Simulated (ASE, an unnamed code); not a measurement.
**What do other settings change for SiC(10-10)/MgS(100) interface (76 atoms)?**

The cell holds 76 atoms: 24 Si, 24 C, 14 Mg and 14 S. Cell: a = 11.823 Å, b = 7.958 Å, c = 10.748 Å, α = 90.0°, β = 90.0°, γ = 98.0°. It derives from SiC and MgS. Wurtzite SiC(10-10), 2 repeat layers, 6 surface cells, strained -0.00 and +0.00 %; rock-salt MgS(100), 2 layers, 7 cells, +1.68 and -3.21 %; outer planes 2.43 Å apart and 2.15 Å at the second interface of the periodic stack; not relaxed, displaced by a Gaussian of 0.02 Å. Regions: SiC, 48 atoms (24 Si and 24 C); MgS, 28 atoms (14 Mg and 14 S).

Geometry: as built.

Reference run: Kohn-Sham DFT, PBE, PAW (set soft_2), plane waves (unnamed code), cutoff 420 eV, k-mesh 1×2×1, fermi-dirac smearing of 0.05 eV.

```
r.m.s. force component                           : 1.045 eV/Å
pressure                                         : 3.41 GPa
spacing of highest filled and lowest empty level : 0.0286 eV
SCF cycles                                       : 11
time                                             : 4.9 s on 8 threads of AMD EPYC 9R45, shared host
```

Variants, in no order:
A. Γ point alone
B. spin polarised
C. cutoff 200 eV
D. cutoff 500 eV
E. support functions low

**Question.** Rank the variants by how far their forces lie from the reference's, least first.

D, E, B, A, C.

```
                 variant  Δ force, r.m.s. (meV/Å)  share of r.m.s. force (%)
        D. cutoff 500 eV                    0.215                     0.0205
E. support functions low                    0.609                     0.0583
       B. spin polarised                     7.26                      0.695
        A. Γ point alone                     85.1                       8.15
        C. cutoff 200 eV                      143                       13.7
```

[Logs are printed without paths, hosts, clocks, repeated set-up lines and the standing remarks that a program may print on its own settings, such as how far it seeks lower states.]

[Hosts, paths, dates, database ids (printed as entryN), source tags and the programs' standing remarks are cut or masked in the printed files.]
